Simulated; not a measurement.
# GeS2 monolayer (2H): modes against uniaxial strain along the armchair direction, normal to a, with the width clamped, part 3 of 3

Aim: how do the optical modes of GeS2 monolayer (2H) shift and split under this strain?

DFT PBE, scalar-relativistic, plane waves, PAW; PAW set soft_1.

So far, highest optical mode at the zone centre (no LO-TO term) (cm⁻¹): step 4 (zone-centre response at rest) 361; step 6 (strain 5 %) 362.

## 7. Relaxation of a member: uniaxial strain of -3 % along the armchair direction, normal to a, with the width clamped

The cell takes a uniaxial strain of -3 % along the armchair direction, normal to a, with the width clamped. The cell is held, and the atoms relax in it.

input.yaml

```yaml
crystal:
  lattice:
    - [3.3840616871, 0.0, 0.0]
    - [-1.6920308435, 2.8427628873, 0.0]
    - [0.0, 0.0, 30.0]
  atoms:
    - { symbol: Ge, position: [0.3331652014, 0.6663304027, 0.3333333333] }
    - { symbol: S, position: [0.6667507326, 0.3335014653, 0.3845767996] }
    - { symbol: S, position: [0.6667507326, 0.3335014653, 0.2820898671] }
  periodic: [true, true, false]
kpoints:
  mp_grid: { grid: [15, 15, 1] }
hamiltonian:
  xc: pbe
  pseudopotentials: { kind: paw, paw: { folder: soft_1 } }
scf:
  occupations: { method: methfessel_paxton, width: 0.2 }
output:
  forces: true
  stress: true
  eigenvalues: true
relax:
  adjacent_minimum: "off"
  f_tol: 0.001
  max_steps: 60
```

Launch:

```sh
$ dft run input.yaml --threads 4 --pin off --max-ram 16384MiB --backend cpu --events-out ev --progress --plain --runs-dir out
```

Numbers of over 12 decimals in the logs are rounded to 6 here.

Log:

```text
[...]
Crystal: 3 atoms, lattice volume = 288.603 Å³
Basis set: ecut = 420 eV, 5713 PW (Γ), exchange–correlation on 48×48×432 points (8 copies of the dense FFT grid, shifted against one another)
Bands: 17, of which v1, the nominal top of the filled ones, is band 13 counted from 1 (12 counted from 0)
Symmetry: 4 space group operations
[...]
--- Relaxed structure (5 steps of the walk, 5 accepted, 0 SCFs on fresh bases) ---
  F+E_penalty+E_count = -6098.60037445 eV   max|allowed force component| = 1.245e-4 eV/Å
  cell:  # Å, volume = 288.6025 Å³
    - [3.3840616871, -2.976036425325961e-11, 0.0]
    - [-1.692030843525, 2.842763, 0.0]
    - [0.0, 0.0, 30.0]
  atoms:
    - { symbol: Ge, position: [0.332875, 0.665750, 0.333333] }
    - { symbol: S, position: [0.666896, 0.333792, 0.384640] }
    - { symbol: S, position: [0.666896, 0.333792, 0.282027] }
[key lines of the parts left out:]
SCF converged after 2 iterations
Free energy (F): -6098.600374 eV
Fermi energy:    -5.869743 eV
P = ½ c Tr σ = 1.9940 N/m
```

Wall time 42 s (4 threads of Arm Neoverse V1, shared host); peak memory 0.74 GiB.

Hardly anything moved in the relaxation; the energy changed by under 0.2 meV an atom.

Numbers from this step:

- area per atom: 3.207 Å²

The largest force component left is 0.12 meV/Å.

## 8. Modes of this member: uniaxial strain of -3 % along the armchair direction, normal to a, with the width clamped

The zone-centre modes follow for uniaxial strain of -3 % along the armchair direction, normal to a, with the width clamped.

input.yaml, the sections that differ from step 7:

```yaml
crystal:
  lattice:
    - [3.3840616871, 0.0, 0.0]
    - [-1.6920308435, 2.8427628873, 0.0]
    - [0.0, 0.0, 30.0]
  atoms:
    - { symbol: Ge, position: [0.3328751254, 0.6657502508, 0.3333333333] }
    - { symbol: S, position: [0.6668957706, 0.3337915413, 0.3846397751] }
    - { symbol: S, position: [0.6668957706, 0.3337915413, 0.2820268916] }
  periodic: [true, true, false]
output:
  eigenvalues: true
phonons:
  method: dfpt
# kpoints, hamiltonian, scf: as in step 7
# relax: removed
```

Log:

```text
[...]
Crystal: 3 atoms, lattice volume = 288.603 Å³
Basis set: ecut = 420 eV, 5713 PW (Γ), exchange–correlation on 48×48×432 points (8 copies of the dense FFT grid, shifted against one another)
Bands: 17, of which v1, the nominal top of the filled ones, is band 13 counted from 1 (12 counted from 0)
Symmetry: 4 space group operations
k-points: 64 of 225 (irreducible under 2 space group operations, time reversal used)
[...]
k-point 2: bands = [... 9 lower, -8.0856, -7.3569, -6.7134, -6.0175, -4.1296, -1.8735, -1.1413, -0.3112]
  k-point 63: bands = [... 9 lower, -10.2289, -10.0373, -7.9355, -6.6982, -4.8107, -2.5914, -0.1085, 0.1148]
  ° read free of the cell's end (the report's vacuum.weakly_bound_levels)
[...]
ASR residual: 2.269e-5 → 0.000e0 eV/Å²; symmetrization residual: 6.277e-6 eV/Å²
  ASR residual per site (eV/Å²): 2.27e-5 4.92e-6 4.92e-6
  Γ frequencies (cm⁻¹): -184.82 -175.26 0.00 0.00 0.00 177.28 192.46 332.86 354.18
[...]
[key lines of the parts left out:]
SCF converged after 11 iterations
Free energy (F): -6098.600374 eV
Fermi energy:    -5.869749 eV
```

Run time: 67 s. Hardware: 4 threads; peak memory 1.4 GiB; 4.3 min of CPU time.

This step gave:

```
sum-rule residual before enforcement                    : 2.27e-5 eV/Å²
highest optical mode at the zone centre (no LO-TO term) : 354.2 cm⁻¹
lowest optical zone-centre mode                         : -184.8 cm⁻¹
```

Patterns of degenerate modes are one choice out of their space. The modes at Γ (shares of kinetic energy by element, %) (negative means imaginary):

```csv
mode,frequency (cm⁻¹),symmetry,Ge %,S %
1,-184.8,A2,0,100
2,-175.3,B1,0,100
3,0.0,acoustic,53,47
4,0.0,acoustic,53,47
5,0.0,acoustic,53,47
6,177.3,B2,47,53
7,192.5,A1,47,53
8,332.9,B1,47,53
9,354.2,A1,0,100
```

The lowest optical mode is imaginary, 184.8i cm⁻¹, so the energy falls along it, and the highest lies at 354.2 cm⁻¹.

## 9. All members side by side

The members are set side by side, also those not shown above.

Energies are extrapolated to zero smearing, and E0 is that at rest; imaginary frequencies occur in the series; the cell is clamped and the atoms are relaxed; all runs use 15×15×1 k points and Methfessel-Paxton smearing of 0.2 eV. State of the crystal along the series:

```csv
strain (%),E - E0 (meV/atom)
-3,9.168
-2,4.053
-1,1.027
0,0
1,0.8869
2,3.591
3,8.014
4,14.06
5,21.62
```

Optical modes are counted from below at rest and tracked from member to member by their patterns, and modes that stay within 0.3 cm⁻¹ of each other stand once; labels, where given, are those at rest, then, where named, those of the strained cell; imaginary frequencies occur in the series; the cell is clamped and the atoms are relaxed; all runs use 15×15×1 k points and Methfessel-Paxton smearing of 0.2 eV. Optical modes along the series:

```csv
strain (%),optical mode 1 E'' single part (cm⁻¹),optical mode 2 E'' to A2 single part (cm⁻¹),optical mode 3 E' to A1 single part (cm⁻¹),optical mode 4 E' single part (cm⁻¹),optical mode 5 A2'' (cm⁻¹),optical mode 6 A1' to A1 (cm⁻¹)
-3,-175.3,-184.8,192.5,177.3,332.9,354.2
-2,-182.1,-188.7,187.7,177.1,334.5,356.4
-1,-188.5,-191.9,182.4,176.9,335.1,358.5
0,-194.4,-194.4,176.6,176.6,334.4,360.7
1,-199.8,-196.4,170.2,176.1,332.4,363.2
2,-204.8,-198.1,163.2,175.4,329,365.7
3,-209.1,-199.4,155.6,174.6,324.4,367.6
4,-212.9,-200.4,147.3,173.8,319,366.8
5,-216,-200.6,138.5,173.3,313.6,361.5
```

Value and slope at zero strain of a cubic (a lower polynomial where under five rows exist) through the rows within 2 % of rest. Slopes at rest:

```csv
mode,frequency (cm⁻¹),shift per percent of strain (cm⁻¹)
optical mode 3 E' to A1 single part,176.6,-6.1
optical mode 4 E' single part,176.6,-0.42
optical mode 5 A2'',334.4,-1.36
optical mode 6 A1' to A1,360.8,2.32
```

## 10. Outcome

```
members                                                          : 9
highest optical mode at the zone centre (no LO-TO term), at rest : 360.7 cm⁻¹
optical mode 3 E' to A1 single part, shift per percent           : -6.10 cm⁻¹
optical mode 4 E' single part, shift per percent                 : -0.42 cm⁻¹
optical mode 5 A2'', shift per percent                           : -1.36 cm⁻¹
optical mode 6 A1' to A1, shift per percent                      : 2.32 cm⁻¹
```

The strain lowers the symmetry: the level at 176.6 cm⁻¹ splits, into 138.5 and 173.3 cm⁻¹ at +5 %. Within 2 % of rest optical mode 4 E' single part and optical mode 5 A2'' bend away from a straight line, so a single slope holds only near rest. The fastest shift in the table of slopes is -6.1 cm⁻¹ for each percent (optical mode 3 E' to A1 single part). The width is clamped, so the contraction across the strain that a free sheet shows is left out. A mode is imaginary at strain (%) -3, -2, -1, 0, 1, 2, 3, 4 and 5, where this structure is not a minimum. These are harmonic frequencies at zero temperature: anharmonic shifts, linewidths and thermal expansion are left out. With no gap, or one that is small against the smearing, the frequencies hang on the k mesh and the smearing, most of all near Kohn anomalies. A semilocal functional can close a gap that the real compound would have, so the metallic treatment may be an artefact of the level. The starting cell was built on a prototype and not taken from a measurement. Only the zone centre was solved, so an instability at another wavevector cannot show here.

[Logs are printed without paths, hosts, clocks, repeated set-up lines and the standing remarks that a program may print on its own settings, such as how far it seeks lower states.]

[Hosts, paths, dates, database ids (printed as entryN), source tags and the programs' standing remarks are cut or masked in the printed files.]
